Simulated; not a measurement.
# How the conductance of NiSi2/Si/NiSi2 changes with thickness

Aim: the conductance of NiSi2/Si/NiSi2 junctions as the barrier thickens. Both electrodes are NiSi2 fluorite(111); the barrier is Si diamond(111) (whole bilayers). In the first transport cell, after relaxation, the nearest pair of electrode and barrier is Si–Si at 2.36 Å, along the normal, at the lower face and Si–Si at 2.36 Å, along the normal, at the upper one. All share a net of side 3.84 Å, which strains the lower electrode by +0.0 % and the barrier by -0.7 %, against typed lattice constants near PBE's. The first steps treat the bulk electrodes alone.

Program: an electronic-structure code. Level of theory: PBE DFT, plane waves, PAW files, in the first sound run; inputs show where later runs differ. Results are calculated unless marked as measured.

This is a report of a sequence of runs, with most program output left out.

### 1. Set-up

Symmetry: Fm-3m, No. 225, cubic system. The conventional cell has a = 5.430 Å, b = 5.430 Å, c = 5.430 Å, α = 90.00°, β = 90.00°, γ = 90.00°. Nearest to Si lie 4 Ni at 2.35 Å. Nearest to Ni lie 8 Si at 2.35 Å. Farther neighbours are not listed.

### 2. The strained electrode

The electrode is held to the junction's net and relaxed along the normal; its spacing is used for the ideal lead layers.

The input, input.yaml:

```yaml
crystal:
  lattice:
    - [3.84, 0.0, 0.0]
    - [-1.92, 3.3255375505, 0.0]
    - [0.0, 0.0, 9.4043325761]
  atoms:
    - { symbol: Si, position: [0.0, 0.0, 0.0] }
    - { symbol: Ni, position: [0.3333333333, 0.6666666667, 0.0833333333] }
    - { symbol: Si, position: [0.6666666667, 0.3333333333, 0.1666666667] }
    - { symbol: Si, position: [0.3333333333, 0.6666666667, 0.3333333333] }
    - { symbol: Ni, position: [0.6666666667, 0.3333333333, 0.4166666667] }
    - { symbol: Si, position: [0.0, 0.0, 0.5] }
    - { symbol: Si, position: [0.6666666667, 0.3333333333, 0.6666666667] }
    - { symbol: Ni, position: [0.0, 0.0, 0.75] }
    - { symbol: Si, position: [0.3333333333, 0.6666666667, 0.8333333333] }
kpoints:
  mp_grid: { grid: [12, 12, 3] }
scf:
  occupations: { method: fermi_dirac, width: 0.1 }
  max_iter: 150
hamiltonian:
  xc: pbe
relax:
  f_tol: 0.01
  max_steps: 40
  cell: { fix: [a, b, angles] }
```

Launch:

```sh
dft run input.yaml --threads 8 --pin off --max-ram 24576MiB --backend cpu --events-out ev --progress --plain --runs-dir out
```

It took 8 s on 8 threads of Arm Neoverse V2, shared host; peak memory 0.73 GiB; 59 s of CPU time.

This run has no spin polarisation, although Ni can carry a moment.

The steps of the relaxation:

| step | energy less that of the first step (eV) | largest force component (eV/Å) | pressure (GPa) | volume (Å³) |
| --- | --- | --- | --- | --- |
| 1 | 0.0000 | 0.0328 | 1.16 | 120.09 |
| 2 | -0.0060 | 0.0199 | 0.46 | 120.67 |
| 3 | -0.0076 | 0.0018 | -0.12 | 121.17 |
| 4* | -0.0079 | 0.0018 | -0.12 | 121.17 |

Relaxation steps marked * repeat the geometry before them on a plane-wave basis chosen anew for their cell, so energy and pressure can jump there.

Forces are held to the 36 operations that the run works with; a distortion that breaks them can't arise in this run.

| cell as run | before | after | change |
| --- | --- | --- | --- |
| a (Å) | 3.840 | 3.840 | -0.0 % |
| b (Å) | 3.840 | 3.840 | -0.0 % |
| c (Å) | 9.404 | 9.488 | +0.9 % |
| volume (Å³/atom) | 13.34 | 13.46 | +0.9 % |

Numbers from this step:

```yaml
free_energy: -21337.2501 eV
fermi_energy: 12.85 eV
pressure: -0.1177 GPa
```

The relaxation ends with a largest force component of 0.0018 eV/Å.

### 3. Relaxation

System of this step: NiSi2/Si/NiSi2. The cell holds 14 atoms: 12 Si and 2 Ni. Its edges and angles: a = 3.840 Å, b = 3.840 Å, c = 33.951 Å, α = 90.0°, β = 90.0°, γ = 120.0°. Vacuum lies along c.

Tunnelling depends exponentially on distance, so the interfaces are relaxed first. A short slab in vacuum serves: only the barrier and the layers next to it are taken over, and later cells can add or drop layers in the barrier's middle. The dipole correction removes the field that unlike faces would set up across the vacuum.

The input, input.yaml:

```yaml
crystal:
  lattice:
    - [3.84, 0.0, 0.0]
    - [-1.92, 3.3255375505, 0.0]
    - [0.0, 0.0, 33.9511390739]
  atoms:
    - { symbol: Si, position: [0.33333333, 0.66666667, 0.2356327422] }
    - { symbol: Si, position: [0.0, 0.0, 0.2817987562] }
    - { symbol: Ni, position: [0.33333333, 0.66666667, 0.3048817632] }
    - { symbol: Si, position: [0.66666667, 0.33333333, 0.3279647702] }
    - { symbol: Si, position: [0.66666667, 0.33333333, 0.3948255608] }
    - { symbol: Si, position: [0.0, 0.0, 0.4181976584] }
    - { symbol: Si, position: [0.0, 0.0, 0.4883139512] }
    - { symbol: Si, position: [0.33333333, 0.66666667, 0.5116860488] }
    - { symbol: Si, position: [0.33333333, 0.66666667, 0.5818023416] }
    - { symbol: Si, position: [0.66666667, 0.33333333, 0.6051744392] }
    - { symbol: Si, position: [0.66666667, 0.33333333, 0.6720352298] }
    - { symbol: Ni, position: [0.0, 0.0, 0.6951182368] }
    - { symbol: Si, position: [0.33333333, 0.66666667, 0.7182012438] }
    - { symbol: Si, position: [0.0, 0.0, 0.7643672578] }
kpoints:
  mp_grid: { grid: [8, 8, 1] }
scf:
  occupations: { method: fermi_dirac, width: 0.1 }
  max_iter: 150
hamiltonian:
  xc: pbe
efield:
  axis: 3
  dipole_correction: true
relax:
  f_tol: 0.04
  max_steps: 60
output:
  forces: true
```

It took 8.9 s on 8 threads; peak memory 1.2 GiB.

Step by step:

| step | energy less that of the first step (eV) | largest force component (eV/Å) |
| --- | --- | --- |
| 1 | 0.0000 | 0.7500 |
| 2 | -0.0913 | 0.2979 |
| 3 | -0.1116 | 0.0304 |
| 4 | -0.1116 | 0.0303 |

The run keeps the 6 symmetry operations that it works with, so distortions that break them were not tested.

The atoms that moved most (Å):

| atom | dx | dy | dz | length |
| --- | --- | --- | --- | --- |
| Ni12 | 0.000 | 0.000 | 0.166 | 0.166 |
| Ni3 | 0.000 | 0.000 | -0.166 | 0.166 |
| Si13 | 0.000 | 0.000 | 0.154 | 0.154 |
| Si2 | 0.000 | 0.000 | -0.154 | 0.154 |
| Si14 | 0.000 | 0.000 | 0.125 | 0.125 |
| Si1 | 0.000 | 0.000 | -0.125 | 0.125 |
| Si11 | 0.000 | 0.000 | 0.085 | 0.085 |
| Si4 | 0.000 | 0.000 | -0.085 | 0.085 |

This step gave:

```yaml
free_energy: -19307.5784 eV
fermi_energy: 2.203 eV
work_function_upper_face: 5.356 eV
work_function_lower_face: 5.357 eV
dipole_moment: 2.49e-5 e·Å
dipole_field: 1.04e-5 V/Å
```

The largest force component on a free atom ends at 0.030 eV/Å. The work functions of the outer faces are 5.36 and 5.36 eV.

### 4. T(E) of the junction

This step: PBE DFT, plane waves, PAW files; ballistic transmission by layer matching between semi-infinite leads.

System of this step: NiSi2/Si/NiSi2. The cell holds 56 atoms: 40 Si and 16 Ni. Cell: a = 3.840 Å, b = 3.840 Å, c = 76.585 Å, α = 90.0°, β = 90.0°, γ = 120.0°. Regions: left electrode, 25 atoms (17 Si and 8 Ni); barrier, 6 atoms (6 Si); right electrode, 25 atoms (17 Si and 8 Ni). Vacuum lies along c.

The relaxed core is set between ideal electrode layers (this cell holds 6 atomic planes between the electrodes; where that differs from the relaxed slab, whole periods were copied in or cut out without a new relaxation), which the solver continues as semi-infinite leads. A wide energy window on a coarse mesh (12×12) shows where the Fermi level lies against the barrier's bands; the projected density of states shows how far the metals' states reach in.

The input, input.yaml:

```yaml
crystal:
  lattice:
    - [3.84, 0.0, 0.0]
    - [-1.92, 3.3255375505, 0.0]
    - [0.0, 0.0, 76.584780658]
  atoms:
    - { symbol: Si, position: [0.0, 0.0, 0.0914019723] }
    - { symbol: Si, position: [0.66666667, 0.33333333, 0.1117939779] }
    - { symbol: Ni, position: [0.0, 0.0, 0.1222466372] }
    - { symbol: Si, position: [0.33333333, 0.66666667, 0.1326992965] }
    - { symbol: Si, position: [0.0, 0.0, 0.1530913021] }
    - { symbol: Ni, position: [0.33333333, 0.66666667, 0.1635439614] }
    - { symbol: Si, position: [0.66666667, 0.33333333, 0.1739966207] }
    - { symbol: Si, position: [0.33333333, 0.66666667, 0.1943886263] }
[... 44 atom lines left out ...]
    - { symbol: Si, position: [0.0, 0.0, 0.8673007035] }
    - { symbol: Ni, position: [0.33333333, 0.66666667, 0.8777533628] }
    - { symbol: Si, position: [0.66666667, 0.33333333, 0.8882060221] }
    - { symbol: Si, position: [0.33333333, 0.66666667, 0.9085980277] }
kpoints:
  mp_grid: { grid: [8, 8, 1] }
scf:
  occupations: { method: fermi_dirac, width: 0.1 }
  max_iter: 150
hamiltonian:
  xc: pbe
output:
  transmission:
    kmesh: [12, 12]
    e_range: [-2, 3]
    de: 0.1
    leads: [[10, 13], [42, 45]]
  dos: { projected: true, e_range: [-6, 5], de: 0.05 }
  write_potential: true
  write_density: true
  volumetric_format: npy
  elf: true
```

Wall time 2.5 min (8 threads); peak memory 12 GiB.

This step gave:

| Quantity | Value |
| --- | --- |
| free energy | -118881.8436 eV |
| Fermi energy | 8.615 eV |
| level to which the leads are filled | 0 eV from the Fermi level |
| transmission at the Fermi level (a spin, zone mean) | 0.1000 |
| channels of the lower lead | 1.160 |
| channels of the upper lead | 1.160 |
| potential step in the lower lead | 9 meV |
| potential step in the upper lead | 9 meV |

One spin. Transmission, zone mean against energy, zero at the Fermi level:

energy (eV), transmission, zone mean and a bar:
```
    -2.00       0.83 #################
    -1.90       0.65 #############
    -1.70       0.43 ########
    -1.60       0.37 #######
    -1.50       0.32 ######
    -1.30       0.18 ###
    -1.20       0.18 ###
    -1.10       0.15 ##
    -0.90       0.12 #
    -0.80       0.12 #
    -0.60       0.09 #
    -0.50       0.12 #
    -0.40       0.06 
    -0.20       0.13 ##
    -0.10       0.11 #
     0.00       0.10 #
     0.20       0.16 ##
     0.30       0.10 #
     0.40       0.11 #
     0.60       0.08 #
     0.70       0.11 #
     0.80       0.16 ##
     1.00       0.30 #####
     1.10       0.29 #####
     1.20       0.41 ########
     1.40       0.53 ##########
     1.50       0.49 #########
     1.60       0.38 #######
     1.80       0.32 ######
     1.90       0.41 ########
     2.10       0.87 ##################
     2.20       1.03 #####################
     2.30       1.21 #########################
     2.50       1.28 ##########################
     2.60       1.45 ##############################
     2.70       1.37 ############################
     2.90       1.31 ###########################
     3.00       1.30 ###########################
```

One spin. Table of open channels, zone mean, lower lead = upper lead by energy, zero at the Fermi level:

| energy (eV) | open channels, zone mean, lower lead = upper lead |
| --- | --- |
| -2.00 | 1.88 |
| -1.80 | 1.84 |
| -1.50 | 1.59 |
| -1.30 | 1.31 |
| -1.00 | 1.02 |
| -0.80 | 1.02 |
| -0.60 | 0.854 |
| -0.30 | 0.701 |
| -0.10 | 1.03 |
| 0.00 | 1.16 |
| 0.10 | 1.12 |
| 0.40 | 1.37 |
| 0.60 | 1.63 |
| 0.90 | 1.92 |
| 1.10 | 2.13 |
| 1.30 | 1.55 |
| 1.60 | 1.03 |
| 1.80 | 0.674 |
| 2.00 | 1.33 |
| 2.30 | 2.92 |
| 2.50 | 2.81 |
| 2.80 | 3.25 |
| 3.00 | 2.75 |

Transmission over k1 and k2. At 0.0000 eV from the Fermi level; zeros and values more than six decades under the largest are shown at that floor.

log10 of the mean of each cell; the least values stand at a floor. Values, 12 rows by 12 columns:
```
-2.4 -2.2 -2.1 -6.0 -6.0 -2.1 -2.2 -2.4 -3.4 -6.0 -6.0 -3.4
-4.3 -2.1 -1.0 -0.9 -1.4 -0.9 -1.0 -2.1 -4.3 -6.0 -6.0 -6.0
-6.0 -6.0 -0.9 -0.6 -0.7 -0.7 -0.6 -0.9 -6.0 -6.0 -6.0 -6.0
-4.3 -6.0 -1.4 -0.7 -0.5 -4.1 -0.5 -0.7 -1.4 -6.0 -4.3 -3.4
-2.4 -2.1 -0.9 -0.7 -4.1  0.0  0.0 -4.1 -0.7 -0.9 -2.1 -2.4
-2.3 -2.2 -1.0 -0.6 -0.5  0.0 -2.9  0.0 -0.5 -0.6 -1.0 -2.2
-2.4 -2.4 -2.1 -0.9 -0.7 -4.1  0.0  0.0 -4.1 -0.7 -0.9 -2.1
-4.3 -3.4 -4.3 -6.0 -1.4 -0.7 -0.5 -4.1 -0.5 -0.7 -1.4 -6.0
-6.0 -6.0 -6.0 -6.0 -6.0 -0.9 -0.6 -0.7 -0.7 -0.6 -0.9 -6.0
-4.3 -6.0 -6.0 -6.0 -4.3 -2.1 -1.0 -0.9 -1.4 -0.9 -1.0 -2.1
-2.4 -3.4 -6.0 -6.0 -3.4 -2.4 -2.2 -2.1 -6.0 -6.0 -2.1 -2.2
-2.3 -2.4 -4.3 -6.0 -4.3 -2.4 -2.3 -2.4 -4.3 -6.0 -4.3 -2.4
```
Columns: k1 (b1) from -0.5 to 0.417; rows upwards: k2 (b2) from -0.5 to 0.417.

Open channels of the lower lead over k1 and k2. At 0.0000 eV from the Fermi level.

Ten even steps from '0' (0.00) to '9' (3.00):
```
333003333003
333636333000
006966960000
303693963033
336636636633
333996669933
333663663663
333036939630
000006966960
300033363633
330033330033
333033333033
```
Columns: k1 (b1) from -0.5 to 0.417; rows upwards: k2 (b2) from -0.5 to 0.417.

Projected DOS an atom over height of the atomic layer and energy from the Fermi level. Layers: Si Si Ni Si Si Ni Si Si Ni Si Si Ni Si Si Ni Si Si Ni Si Si Ni Si Si Ni Si Si Si Si Si Si Si Si Ni Si Si Ni Si Si Ni Si Si Ni Si Si Ni Si Si Ni Si Si Ni Si Si Ni Si Si; projections on atoms miss part of the total, and the computed bands can run out at the top of the range; a column is the mean of 4 neighbouring layers, the last of those left over.

Ten even steps from '0' (0.07 states/eV) to '9' (2.90 states/eV), each cell a mean:
```
00000000000000
00000000000000
11000011000011
11011111111011
11111111111111
11111111111111
10000011000001
11011100111011
01111000011110
10000000000001
00000000000000
00000100100000
11000111100011
21111211211112
21211422411212
32422711722423
45955611655954
22322311322322
22322311322322
23433300333432
11211100111211
01010000001010
```
Columns: height of the atomic layer (Å) from 8.77 to 67.8 (not evenly spaced); rows upwards: energy from the Fermi level (eV) from -6 to 5.

Electrostatic potential energy in the ca plane at fractional y = 0.000, with atoms of Si and Ni within 0.2 Å of it. With pseudopotentials it is smooth inside the atoms' cores, unlike the true potential.

Values in eV, 6 rows by 16 columns, each cell a mean:
```
 14  14  14  14  13  -7 -34   1 -37  -8 -22 -24   9  11   7 -32
 14  14  14  14  13   9   3   8   3   7   4   3   8   9   8   2
 14  14  14  14  13  12  11   7   7   6   9   7   5   6   5   8
 14  14  14  14  13  12  10   8   7   6   9   7   6   7   6   8
 14  14  14  14  13   5  -6   7  -6   5  -1  -2   9  10   8  -5
 14  14  14  14  13 -12 -42  -2 -45 -13 -28 -31   9  11   6 -39
```
Columns run along c (16.0 Å, from fractional 0.01 to 0.22 of the cell; values clipped at the 3rd and 97th percentile), rows up along a (3.8 Å). Atoms in or near the plane, at fractional coordinates: Si at (0.09, 0.00), Ni at (0.12, 0.00), Si at (0.15, 0.00), Si at (0.22, 0.00).

Valence density in the ca plane at fractional y = 0.000, with atoms of Si and Ni within 0.2 Å of it. It is the smooth field of the valence electrons, not physical close to the nuclei.

Values in e/Å³, 6 rows by 16 columns, each cell a mean:
```
 0  0  0  0  0  0  0  0 11  2  0  0  0  0  0  0
 0  0  0  0  0  0  0  0  0  0  0  0  0  0  0  0
 0  0  0  0  0  0  0  0  0  0  0  0  0  0  0  0
 0  0  0  0  0  0  0  0  0  0  0  0  0  0  0  0
 0  0  0  0  0  0  0  0  1  0  0  0  0  0  0  0
 0  0  0  0  0  0  0  1 21  2  0  0  0  0  0  0
```
Columns run along c (16.0 Å, from fractional 0.01 to 0.22 of the cell), rows up along a (3.8 Å). Atoms in or near the plane, at fractional coordinates: Si at (0.09, 0.00), Ni at (0.12, 0.00), Si at (0.15, 0.00), Si at (0.22, 0.00).

ELF in the ca plane at fractional y = 0.000, with atoms of Si and Ni within 0.2 Å of it. It is the smooth field of the valence electrons, not physical close to the nuclei.

Values, 6 rows by 16 columns, each cell a mean:
```
0.00 0.00 0.00 0.19 0.82 0.93 0.57 0.44 0.36 0.33 0.53 0.48 0.24 0.05 0.32 0.44
0.00 0.00 0.00 0.05 0.44 0.79 0.65 0.48 0.32 0.40 0.52 0.59 0.41 0.28 0.44 0.60
0.00 0.00 0.00 0.00 0.04 0.19 0.31 0.47 0.56 0.48 0.31 0.33 0.58 0.59 0.53 0.31
0.00 0.00 0.00 0.01 0.11 0.35 0.40 0.49 0.53 0.48 0.35 0.38 0.54 0.53 0.52 0.38
0.00 0.00 0.00 0.08 0.60 0.88 0.68 0.46 0.25 0.36 0.56 0.63 0.35 0.17 0.41 0.63
0.00 0.00 0.01 0.22 0.85 0.93 0.54 0.44 0.46 0.34 0.52 0.40 0.21 0.03 0.29 0.38
```
Columns run along c (16.0 Å, from fractional 0.01 to 0.22 of the cell), rows up along a (3.8 Å). Atoms in or near the plane, at fractional coordinates: Si at (0.09, 0.00), Ni at (0.12, 0.00), Si at (0.15, 0.00), Si at (0.22, 0.00).

At the Fermi level the transmission is 0.10, as a zone mean for one spin on this coarse mesh. At the Fermi level the layers of this cell's barrier hold from 0.057 to 0.12 states an eV and atom: none is empty there, through tails of the electrodes' states or through bands of its own. In the worse lead the potential repeats within 9 meV, which the program lets pass.

(Part 1 of 2 ends here.)

[Logs are printed without paths, hosts, clocks, repeated set-up lines and the standing remarks that a program may print on its own settings, such as how far it seeks lower states.]

[Hosts, paths, dates, database ids (printed as entryN), source tags and the programs' standing remarks are cut or masked in the printed files.]
